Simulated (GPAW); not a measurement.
## 1T-BiSeBr monolayer: dipole along the normal against field, fitted and tested on a withheld row

System: 1T-BiSeBr monolayer, 1 Br, 1 Bi and 1 Se in the cell. Cell as run: a = 4.183, b = 4.183, c = 21.466 Å, angles 90.0, 90.0, 120.0°, 3 atoms. From the study “1T-BiSeBr monolayer in an electric field”.

Method: GPAW, PAW setups; layer in a repeated cell with vacuum, relaxation of atoms and in-plane cell; induced dipole against applied field (GPAW 26.7.0). Settings shared by all rows: cutoff 400 eV. The levels nearest the Fermi level on the mesh lie 1.56 eV apart, so the slab is gapped there: the smearing puts the Fermi level inside the gap, and from either face the ionisation energy is the work function plus 0.83 eV. Both are Kohn-Sham levels on the mesh, and semilocal gaps are too small, so the affinity tends to come out too large and the ionisation energy too small. The relaxation of atoms and cell ran in a fully periodic cell without the dipole layer, so the atoms of this polar layer felt a small spurious field. The layer's cell and atoms come from the relaxation; spin-orbit coupling and temperature are left out.

Computed values, one withheld:

| field (V/Å) | dipole along the normal (e·Å) |
| --- | --- |
| -0.2 | -0.0569 |
| -0.1 | -0.0129 |
| -0.05 | 0.0091 |
| 0 | 0.0312 |
| 0.05 | 0.0530 |
| 0.1 | 0.0750 |
| 0.2 | ? |
| 0.3 | 0.1627 |

Choose a law, fit it, and give the withheld dipole along the normal (field = 0.2 V/Å).

**Law.** In a weak field the induced dipole is proportional to the field, so the points should lie on a straight line whose intercept is the permanent dipole. In symbols, p = c0 + c1 F, with dipole along the normal in e·Å.

**Fit.** Least squares on 7 rows: the means are 0.0142857 for F and 0.0373143 for the value; the sums about the means are Sxx = 0.153571 and Sxy = 0.0674436. So c1 = Sxy/Sxx = 0.439167 and c0 = 0.0373143 − c1 × 0.0142857 = 0.03104.

| field (V/Å) | computed | fit | computed − fit |
| --- | --- | --- | --- |
| -0.2 | -0.0569 | -0.05679 | -0.00011 |
| -0.1 | -0.0129 | -0.01288 | -0.00002 |
| -0.05 | 0.0091 | 0.00908 | 0.00002 |
| 0 | 0.0312 | 0.03104 | 0.00016 |
| 0.05 | 0.0530 | 0.05300 | 0.00000 |
| 0.1 | 0.0750 | 0.07496 | 0.00004 |
| 0.3 | 0.1627 | 0.16279 | -0.00009 |

The slope, 0.439 e Å²/V, is the response of the cell; times 14.40 eV Å it is a polarisability volume α of 6.32 Å³. Over the cell's area of 15.16 Å², 4πα/A = 5.24 Å, which in a slab model is d (1 − 1/ε).

**Prediction.** At field = 0.2 V/Å the law predicts 0.11887 e·Å. The computed value is 0.1188 e·Å, within one unit of its last digit of the prediction. The row lies between fitted rows, so this is an interpolation. The miss is of the size of the rounding of the printed values.

Wall times in the study that this comes from, which may hold more runs than are used here (GPAW, whole script, PBE, BiSeBr, 3 atoms, k-mesh 9×9, cutoff 400 eV): 8 runs, 23 to 68 s each, on 1 thread of Arm Neoverse V2, shared host.

[Hosts, paths, dates, database ids (printed as entryN), source tags and the programs' standing remarks are cut or masked in the printed files.]
